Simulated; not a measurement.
# Simulated STM of Cr2N(OH)2 MXene, 2 layers, AB

Wanted: filled- and empty-state images of Cr2N(OH)2 MXene, 2 layers, AB.

Method: plane-wave DFT, LDA, built-in PAW, in the first sound run; inputs show where later runs differ.

In doubt: warnings of the run leave room for a lower electronic state, so energies may not be the lowest and differences between runs may mislead.

## 1. The starting structure

The cell holds 14 atoms: 4 H, 4 O, 4 Cr and 2 N. Its edges and angles: a = 2.764 Å, b = 2.764 Å, c = 60.587 Å, α = 90.0°, β = 90.0°, γ = 120.0°. Vacuum lies along c.

## 2. Relaxing the slab

The starting cell is a guess, so the in-plane lattice and the atoms are relaxed first, with the slab cut off from its images along the normal.

Input file input.yaml:

```yaml
crystal:
  lattice:
    - [2.764476, 0.0, 0.0]
    - [-1.382238, 2.3941064442, 0.0]
    - [0.0, 0.0, 60.586921161]
  atoms:
    - { symbol: H, position: [0.3333333333, 0.6666666667, 0.377969363] }
    - { symbol: O, position: [0.3333333333, 0.6666666667, 0.3941444712] }
    - { symbol: Cr, position: [0.6666666667, 0.3333333333, 0.4114904873], spin: 2.0 }
    - { symbol: "N", position: [0.0, 0.0, 0.4294941844] }
    - { symbol: Cr, position: [0.3333333333, 0.6666666667, 0.4474978816], spin: 2.0 }
    - { symbol: O, position: [0.6666666667, 0.3333333333, 0.4648438977] }
    - { symbol: H, position: [0.6666666667, 0.3333333333, 0.4810190058] }
    - { symbol: H, position: [0.6666666667, 0.3333333333, 0.5189809942] }
    - { symbol: O, position: [0.6666666667, 0.3333333333, 0.5351561023] }
    - { symbol: Cr, position: [0.0, 0.0, 0.5525021184], spin: -2.0 }
    - { symbol: "N", position: [0.3333333333, 0.6666666667, 0.5705058156] }
    - { symbol: Cr, position: [0.6666666667, 0.3333333333, 0.5885095127], spin: -2.0 }
    - { symbol: O, position: [0.0, 0.0, 0.6058555288] }
    - { symbol: H, position: [0.0, 0.0, 0.622030637] }
  periodic: [true, true, false]
magnetization:
  spin_polarized: true
kpoints:
  mp_grid: { grid: [11, 11, 1] }
hamiltonian:
  xc: lda
scf:
  occupations: { method: fermi_dirac, width: 0.05 }
  convergence: { dr2_threshold: 1.0e-09 }
relax:
  f_tol: 0.015
  max_steps: 90
  cell: {}
output:
  write_potential: true
  write_density: true
  volumetric_format: npy
```

Started as:

```bash
> dft run input.yaml --threads 4 --pin off --max-ram 6144MiB --backend cpu --events-out ev --progress --plain --runs-dir out
```

Numbers of over 12 decimals in the logs are rounded to 6 here.

Log:

```text
Warning: relax.cell: scf.convergence.dr2_threshold = 1e-9 eV is looser than the 2.278677503e-10 eV advised for a relaxation that steers and ends on the stress (1e-10 eV for each atom of the cell: 14, times the square of relax.cell.stress_2d_tol = 0.05 N/m over 24.8 Å (the atoms' height at the walk's start and 5 Å past either face), 2.017e-2 GPa, over a crystal's default 0.05). What an SCF threshold leaves in a stress goes as its square root, and in the free energy as the threshold itself, and one threshold admits the most on a small cell: [figures from the program's tests cut] Set scf.convergence.dr2_threshold to 2.278677503e-10 eV or tighter. [rest of the remark cut]
Engine: dft, aarch64-unknown-linux-gnu
Pseudopotentials: kind: paw
Pseudopotential: H, paw, valence charge 1, recommended cutoff 420 eV (normal), H.paw
Pseudopotential: O, paw, valence charge 6, recommended cutoff 420 eV (normal), O.paw
Pseudopotential: Cr, paw, valence charge 14, recommended cutoff 420 eV (normal), Cr.paw
Pseudopotential: N, paw, valence charge 5, recommended cutoff 420 eV (normal), N.paw
Functional definition: SPW92
  exchange = slater_x
  correlation = pw_c
Crystal: 14 atoms, lattice volume = 400.991 Å³
Basis set: ecut = 420 eV, 7811 PW (Γ)
Bands: 65, of which v1, the nominal top of the filled ones, is band 47 counted from 1 (46 counted from 0)
Symmetry: 6 space group operations
Space group: P3m1 (ITA 156), of the structure as read, at distance tolerance 7.4e-5 Å
Magnetic group: BNS 164.87 (UNI 1317), of the structure as read, at distance tolerance 7.4e-5 Å
k-points: 16 of 121 (time reversal used)
Non-local potential: H, projectors of the file, l = 0: 2, l = 1: 1
Non-local potential: O, projectors of the file, l = 0: 2, l = 1: 2, l = 2: 1
Non-local potential: Cr, projectors of the file, l = 0: 3, l = 1: 2, l = 2: 3, l = 3: 1
Non-local potential: N, projectors of the file, l = 0: 2, l = 1: 2, l = 2: 1
PAW form: soft (Blöchl's): semilocal exchange-correlation on the pseudo side does not see the compensation charge
PAW frozen core: O, regenerated for the run's functional, and the local potential with it (the file was generated under x = pbe(κ = 0.804, μ = 0.219515), c = pbe(β = 0.066725))
PAW frozen core: Cr, regenerated for the run's functional, and the local potential with it (the file was generated under x = pbe(κ = 0.804, μ = 0.219515), c = pbe(β = 0.066725))
PAW frozen core: N, regenerated for the run's functional, and the local potential with it (the file was generated under x = pbe(κ = 0.804, μ = 0.219515), c = pbe(β = 0.066725))
PAW one-centre angular grid: H, 110 points (default); XC on 64 Gauss nodes
PAW one-centre angular grid: O, 110 points (default); XC on 64 Gauss nodes
PAW one-centre angular grid: Cr, 590 points (default); XC on 64 Gauss nodes
PAW one-centre angular grid: N, 110 points (default); XC on 64 Gauss nodes
Initial density: superposition of atomic densities (neutral atoms: chi_scale 0, normalization atom)
Starting moments: Σ|m| = 8 μB on 4 of 14 sites
Starting magnetic order: antiferromagnet; an inversion exchanges its spin sublattices: spin-degenerate at every k-point
Initial wavefunctions: pseudopotential atomic-orbital guess
Functional: x = slater, c = lda
SCF iter   1: F=—  HF=-16347.853312 eV  |F-HF|=—  |Δ(HF+E_count)|=         —  Δρ=6.41e-2 (↑6.41e-2 ↓6.41e-2)  dr2=7.32e1  dr2_m=2.91e-1  M=-0.000 μB ∫|m|=6.801 μB  β_m=0.30  ethr=3.10e-3  ⟨swp⟩=11.3  Hψ=14124  notcnv=0  defer=67
Mixer restart at iter 1: flushing history
preconditioner: auto → LDOS  [metal: Δε(μ)=0.038 eV  Ē_g=14.089 eV  σ=0.050 eV  W_gap=0.19  n_scr=40 (ndim 8)  ℏωp=14.6 eV  f_vac=0.717  D(μ)=7.38/eV (n_scr^D=34)]
spin=Collinear: LDOS preconditioning applied to the charge; magnetization (m = ρ↑ − ρ↓) channel mixes plain (no charge-response kernel on spin).
SCF iter   2: F=—  HF=-16332.586442 eV  |F-HF|=—  |Δ(HF+E_count)|=    1.53e1  Δρ=3.97e-2 (↑3.97e-2 ↓3.97e-2)  dr2=2.75e1  dr2_m=1.38e-1  M=0.001 μB ∫|m|=6.976 μB  β_m=0.52  ethr=3.10e-3  ⟨swp⟩=4.9  Hψ=6250  notcnv=0  defer=177
SCF iter   3: F=—  HF=-16324.921415 eV  |F-HF|=—  |Δ(HF+E_count)|=    7.67e0  Δρ=9.05e-3 (↑9.02e-3 ↓9.05e-3)  dr2=2.08e1  dr2_m=2.24e-2  M=0.003 μB ∫|m|=6.602 μB  β_m=0.62  ethr=3.10e-3  ⟨swp⟩=7.0  Hψ=6373  notcnv=0  defer=182
SCF iter   4: F=—  HF=-16324.438655 eV  |F-HF|=—  |Δ(HF+E_count)|=   4.83e-1  Δρ=6.60e-3 (↑6.55e-3 ↓6.60e-3)  dr2=8.57e0  dr2_m=1.10e-2  M=0.004 μB ∫|m|=6.721 μB  β_m=0.76  ethr=3.10e-3  ⟨swp⟩=3.5  Hψ=3159  notcnv=0  defer=192
SCF iter   5: F=—  HF=-16324.168615 eV  |F-HF|=—  |Δ(HF+E_count)|=   2.70e-1  Δρ=2.74e-3 (↑2.74e-3 ↓2.73e-3)  dr2=2.02e0  dr2_m=2.30e-3  M=0.002 μB ∫|m|=6.914 μB  β_m=0.88  ethr=3.10e-3  ⟨swp⟩=3.0  Hψ=2893  notcnv=0  defer=195
SCF iter   6: F=—  HF=-16324.089728 eV  |F-HF|=—  |Δ(HF+E_count)|=   7.89e-2  Δρ=9.97e-4 (↑9.97e-4 ↓9.64e-4)  dr2=1.95e-1  dr2_m=3.82e-4  M=0.003 μB ∫|m|=7.051 μB  β_m=0.94  ethr=2.15e-3  ⟨swp⟩=3.1  Hψ=2733  notcnv=0  defer=184
SCF iter   7: F=—  HF=-16324.084452 eV  |F-HF|=—  |Δ(HF+E_count)|=         —  Δρ=8.87e-4 (↑7.73e-4 ↓8.87e-4)  dr2=5.74e-3  dr2_m=2.21e-3  M=-0.008 μB ∫|m|=7.174 μB  β_m=0.94  ethr=2.08e-4  ⟨swp⟩=3.6  Hψ=3312  notcnv=0  defer=198
SCF iter   8: F=—  HF=-16324.086511 eV  |F-HF|=—  |Δ(HF+E_count)|=   2.06e-3  Δρ=2.58e-4 (↑2.45e-4 ↓2.58e-4)  dr2=1.58e-3  dr2_m=5.56e-5  M=-0.002 μB ∫|m|=7.173 μB  β_m=0.97  ethr=6.11e-6  ⟨swp⟩=3.6  Hψ=4456  notcnv=0  defer=198
SCF iter   9: F=—  HF=-16324.086671 eV  |F-HF|=—  |Δ(HF+E_count)|=   1.61e-4  Δρ=2.95e-4 (↑2.77e-4 ↓2.95e-4)  dr2=1.19e-3  dr2_m=2.27e-4  M=-0.002 μB ∫|m|=7.175 μB  β_m=0.88  ethr=1.68e-6  ⟨swp⟩=3.0  Hψ=3693  notcnv=0  defer=198
SCF iter  10: F=—  HF=-16324.086568 eV  |F-HF|=—  |Δ(HF+E_count)|=   1.03e-4  Δρ=1.13e-4 (↑1.02e-4 ↓1.13e-4)  dr2=4.89e-4  dr2_m=2.25e-5  M=0.001 μB ∫|m|=7.168 μB  β_m=0.93  ethr=1.27e-6  ⟨swp⟩=2.6  Hψ=2740  notcnv=0  defer=198
SCF iter  11: F=—  HF=-16324.086551 eV  |F-HF|=—  |Δ(HF+E_count)|=   1.73e-5  Δρ=4.64e-5 (↑4.64e-5 ↓4.57e-5)  dr2=5.76e-5  dr2_m=1.57e-7  M=0.000 μB ∫|m|=7.170 μB  β_m=0.89  ethr=5.20e-7  ⟨swp⟩=2.3  Hψ=3008  notcnv=0  defer=198
SCF iter  12: F=—  HF=-16324.086548 eV  |F-HF|=—  |Δ(HF+E_count)|=   3.10e-6  Δρ=3.15e-5 (↑2.57e-5 ↓3.15e-5)  dr2=4.30e-6  dr2_m=2.58e-6  M=-0.000 μB ∫|m|=7.173 μB  β_m=0.89  ethr=6.13e-8  ⟨swp⟩=2.9  Hψ=3600  notcnv=0  defer=198
[...]
SCF iter   9: F=-16325.524722 eV  HF=-16325.524722 eV  |F-HF|=2.26e-10  |Δ(HF+E_count)|=  4.15e-10  Δρ=7.00e-8 (↑7.00e-8 ↓6.18e-8)  dr2=8.78e-10  dr2_m=5.42e-12  M=-0.000 μB ∫|m|=7.684 μB  β_m=1.00  ethr=1.00e-12  ⟨swp⟩=1.2  Hψ=2098  notcnv=0  κ⁻¹=2.2e-3(r=2)
SCF iter  10: F=-16325.524722 eV  HF=-16325.524722 eV  |F-HF|=3.60e-9  |Δ(HF+E_count)|=  4.75e-10  Δρ=1.55e-7 (↑1.47e-7 ↓1.55e-7)  dr2=3.30e-9  dr2_m=9.48e-12  M=-0.000 μB ∫|m|=7.684 μB  β_m=1.00  ethr=1.00e-12  ⟨swp⟩=1.1  Hψ=2082  notcnv=0  κ⁻¹=7.2e-4(r=3)
SCF iter  11: F=-16325.524722 eV  HF=-16325.524722 eV  |F-HF|=9.26e-10  |Δ(HF+E_count)|=  6.17e-10  Δρ=1.01e-7 (↑7.68e-8 ↓1.01e-7)  dr2=1.67e-9  dr2_m=7.50e-12  M=-0.000 μB ∫|m|=7.684 μB  β_m=1.00  ethr=1.00e-12  ⟨swp⟩=1.0  Hψ=2081  notcnv=0  κ⁻¹=2.6e-4(r=4)
SCF iter  12: F=-16325.524722 eV  HF=-16325.524722 eV  |F-HF|=1.28e-9  |Δ(HF+E_count)|=  8.51e-10  Δρ=3.57e-8 (↑2.78e-8 ↓3.57e-8)  dr2=1.86e-10  dr2_m=8.56e-13  M=-0.000 μB ∫|m|=7.684 μB  ethr=1.00e-12  ⟨swp⟩=7.3  Hψ=10542  notcnv=0
SCF 14 converged in 12 iterations: F = -16325.524722 eV  dr2 = 1.86e-10
relax step  14: F+E_penalty+E_count = -16325.52472156 eV  Δ(F+E_penalty+E_count) = -3.077e-4 eV  max|allowed force component| = 3.386e-3 eV/Å  Δτ_max = 0.0000 Å  P = +0.011 N/m  Ω = 456.150 Å³  fix = [c, alpha, beta]  reactions: c +0.000 N/m  stress off target by 1.09e-2 N/m on what of the cell is left free  SCF on the basis re-selected at this cell (its energy is not comparable with the rows above)  (12 SCF iters)
basis re-selected at this cell: Δ(F+E_penalty+E_count) = -3.077e-4 eV, ΔP = +0.002 N/m vs the last step (what re-selecting the basis moved, of the pressure what is left beyond the Pulay correction that the steps carried, after the strain that the cell walked since its last selection, with what the two solves' SCF thresholds leave and, on support functions, any second-order correction that the steps lacked; it is no m [...]
WARN: The output density's exchange-correlation potential varies sharply where the density is thin. Do not read a vacuum level from v_tot or v_xc, or from such a field of the output density. On a cell that repeats whose density bears no net charge and no dipole along the vacuum's axis use v_es (v_loc + v_h of the components); under efield.dipole_correction with no amplitude use v_es + v_field, which holds any externa [...]
WARN: an SCF from antiferromagnetic starting moments (0.00, 0.00, -2.00, 0.00, 2.00, 0.00, 0.00, 0.00, 0.00, 2.00, 0.00, -2.00, 0.00, 0.00 Bohr magnetons, atom by atom) was not made, by what the run has read of turns of its moments that order reads lower: the deck asks for what bars it, or types moments that do (magnetization.spin_polarized, in the input reference, names some of the keys), or the run goes by scf.lower_state_search: light, the default, which as a rule tries one only behind a close that has lost an order of both signs, or on which an open d or half-filled 4f shell of a PAW file has lost a moment that was set nearer to Hund's than to what is left; [rest of the remark cut]
SCF converged after 12 iterations
an eigenvalue changed by more than its tolerance at an iteration that met the thresholds in force, so the SCF went on 2 times, its first undamped step at iteration 7: the last check found none over its tolerance
Magnetization: -0.0000 μB (47.0000 up, 47.0000 down)
Absolute magnetization: 7.6840 μB (∫|ρ↑−ρ↓|, with the PAW one-centre terms)
Spin contamination: 3.5710 ħ² per cell (⟨S²⟩ above its minimum at these occupations)
Per-site moments (μB) at R_I (Å): [(0.00330575, 0.403511), (0.011233, 0.403511), (1.522058, 0.806216), (-0.063369, 0.806216), (1.519024, 0.811325), (0.00603732, 0.407876), (0.00306286, 0.407876), (-0.00306287, 0.407876), (-0.0060372, 0.407876), (-1.519027, 0.811325), (0.063369, 0.806216), (-1.522057, 0.806216), (-0.011233, 0.403511), (-0.00330575, 0.403511)]
Free energy (F): -16325.524722 eV
Harris-Foulkes:  -16325.524722 eV  (|F-HF|=1.28e-9)
Internal energy: -16325.458849 eV  (E = F + TS)
E sigma→0 (E₀):  -16325.491785 eV
Entropy (-TS):   -0.065872 eV (-4.705 meV/atom)
Fermi energy:    -2.417639 eV
--- Per-component energies (eV) ---
  E_band       = -2341.669921
  E_kinetic    = 2396.954348
  E_local      = -1067208.053195  (includes V_loc(G=0)·N_el)
  E_nonlocal   = 644.994006
  E_hartree    = 532131.206148
  E_xc         = -996.538415
  E_vxc        = -1279.565917  (∫ρ·V_xc dr)
  E_paw        = -5397.989611  (= ΣΔE_a)
  E_vpaw       = -1158.420104  (= ΣTr[D̂ρ^β])
  E_aug_tail   = 0.006664  (compensation charges beyond the density's cutoff)
  E_ewald      = 522101.952933
  E_core_change = 2.008273  (= ΣΔE_core)
  E_smearing   = -0.065872  (= −TS)
  E_closure    = -0.000000  (closes the sum)
  Σ components = -16325.524722   (vs F -16325.524722, Δ=0.00e0)
--- Forces (eV/Å), atoms counted from 1 ---
  atom   1  H      0.00000000     0.00000000    -0.00338366
  atom   2  O      0.00000000     0.00000000     0.00259665
  atom   3  Cr     0.00000000    -0.00000000    -0.00054957
  atom   4  N      0.00000000     0.00000000    -0.00065660
  atom   5  Cr    -0.00000000     0.00000000    -0.00027208
  atom   6  O     -0.00000000    -0.00000000    -0.00047368
  atom   7  H      0.00000000    -0.00000000     0.00264519
  atom   8  H      0.00000000     0.00000000    -0.00265235
  atom   9  O      0.00000000     0.00000000     0.00048210
  atom  10  Cr     0.00000000    -0.00000000     0.00027833
  atom  11  N      0.00000000    -0.00000000     0.00067441
  atom  12  Cr     0.00000000     0.00000000     0.00055863
  atom  13  O      0.00000000    -0.00000000    -0.00258259
  atom  14  H      0.00000000    -0.00000000     0.00337348
  max |Σ_I F_I| component: 3.83e-5 eV/Å
--- 2D stress c σ (N/m, compression-positive) ---
        0.010904      -0.000000      -0.000000
       -0.000000       0.010904       0.000000
       -0.000000       0.000000       0.000000
  P = ½ c Tr σ = 0.0109 N/m
--- Band table (eV; the first three rows and the last of 32) ---
  k-point 0 ↑: bands = [... 43 lower, -3.4684, -3.4684, -2.8812, -2.8214, -2.8214, -2.6332, -2.3805, -2.3300, ... 14 higher]
  k-point 1 ↑: bands = [... 43 lower, -3.5093, -3.2693, -2.8808, -2.8137, -2.7491, -2.5596, -2.3759, -2.3385, ... 14 higher]
  k-point 2 ↑: bands = [... 43 lower, -3.7466, -2.9345, -2.8336, -2.7583, -2.5374, -2.3423, -2.2492, -2.1935, ... 14 higher]
  k-point 15 ↓: bands = [... 43 lower, -3.0766, -2.7174, -2.6612, -2.3133, -2.2649, -1.8466, -1.0447, -1.0161, ... 14 higher]
  the weakly bound empty levels are not read free of the cell's end (no_gap_told)
--- Relaxed structure (11 steps of the walk, 11 accepted, 3 SCFs on fresh bases) ---
  F+E_penalty+E_count = -16325.52472156 eV   max|allowed force component| = 3.386e-3 eV/Å   (the final SCF, on the basis selected at the relaxed cell)
  cell:  # Å, volume = 456.1502 Å³
    - [2.948487, 0, 0]
    - [-1.474243, 2.553464, 0]
    - [0, 0, 60.586921161]
  atoms:
    - { symbol: H, position: [0.333333, 0.666667, 0.377717] }
    - { symbol: O, position: [0.333333, 0.666667, 0.393863] }
    - { symbol: Cr, position: [0.666667, 0.333333, 0.413085] }
    - { symbol: N, position: [1.4273181658757833e-17, 7.401486830888942e-17, 0.428934] }
    - { symbol: Cr, position: [0.333333, 0.666667, 0.445195] }
    - { symbol: O, position: [0.666667, 0.333333, 0.463967] }
    - { symbol: H, position: [0.666667, 0.333333, 0.480287] }
    - { symbol: H, position: [0.666667, 0.333333, 0.519713] }
    - { symbol: O, position: [0.666667, 0.333333, 0.536033] }
    - { symbol: Cr, position: [1.659509840797008e-17, 7.401486830888324e-17, 0.554805] }
    - { symbol: N, position: [0.333333, 0.666667, 0.571066] }
    - { symbol: Cr, position: [0.666667, 0.333333, 0.586915] }
    - { symbol: O, position: [1.4956034598126604e-17, 7.401486830888412e-17, 0.606137] }
    - { symbol: H, position: [1.4932060510551612e-17, 7.401486830888412e-17, 0.622283] }
```

The job ended after 9.6 min (4 threads of Arm Neoverse V2, shared host; peak memory 1.4 GiB; 37 min of CPU time).

Relaxation path:

```
step  energy less that of the first step (eV)  largest force component (eV/Å)  volume (Å³)
   1                                   0.0000                          2.0975       400.99
   2                                  -0.8668                          1.3575       417.30
   3                                  -1.2070                          0.6354       436.71
   4                                  -1.2467                          0.4063       443.57
   5                                  -1.2619                          0.0805       447.92
   6                                  -1.2651                          0.0163       447.08
   7                                  -1.2658                          0.0085       446.75
  8*                                  -1.4200                          0.0074       446.75
   9                                  -1.4236                          0.0266       454.27
  10                                  -1.4215                          0.0162       455.83
  11                                  -1.4214                          0.0090       455.96
 12*                                  -1.4381                          0.0090       455.96
  13                                  -1.4379                          0.0034       456.15
 14*                                  -1.4382                          0.0034       456.15
```

Relaxation steps marked * repeat the geometry before them on a plane-wave basis chosen anew for their cell, so energy and pressure can jump there.

Forces are held to the 6 operations that the run works with; a distortion that breaks them can't arise in this run.

| cell as run | before | after | change |
| --- | --- | --- | --- |
| a (Å) | 2.764 | 2.948 | +6.7 % |
| b (Å) | 2.764 | 2.948 | +6.7 % |

The atoms that moved most (Å, along periodic axes as changes of fractional coordinates times the final cell, across vacuum about the mean position):

```
atom     dx     dy      dz  length
 Cr5  0.000  0.000  -0.140   0.140
Cr10  0.000  0.000   0.140   0.140
Cr12  0.000  0.000  -0.097   0.097
 Cr3  0.000  0.000   0.097   0.097
  O6  0.000  0.000  -0.053   0.053
  O9  0.000  0.000   0.053   0.053
  H7  0.000  0.000  -0.044   0.044
  H8  0.000  0.000   0.044   0.044
```

Numbers from this step:

| Item | Value |
| --- | --- |
| energy at zero smearing | -16325.4918 eV |

Site moment by atom:

| atom | site moment (μB) |
| --- | --- |
| H1 | 0.00 |
| O2 | 0.01 |
| Cr3 | 1.52 |
| N4 | -0.06 |
| Cr5 | 1.52 |
| O6 | 0.01 |
| H7 | 0.00 |
| H8 | 0.00 |
| O9 | -0.01 |
| Cr10 | -1.52 |
| N11 | 0.06 |
| Cr12 | -1.52 |
| O13 | -0.01 |
| H14 | 0.00 |

The lattice constant a goes from 2.764 to 2.948 Å.

[end of part 1 of 4]

[Logs are printed without paths, hosts, clocks, repeated set-up lines and the standing remarks that a program may print on its own settings, such as how far it seeks lower states.]

[Hosts, paths, dates, database ids (printed as entryN), source tags and the programs' standing remarks are cut or masked in the printed files.]
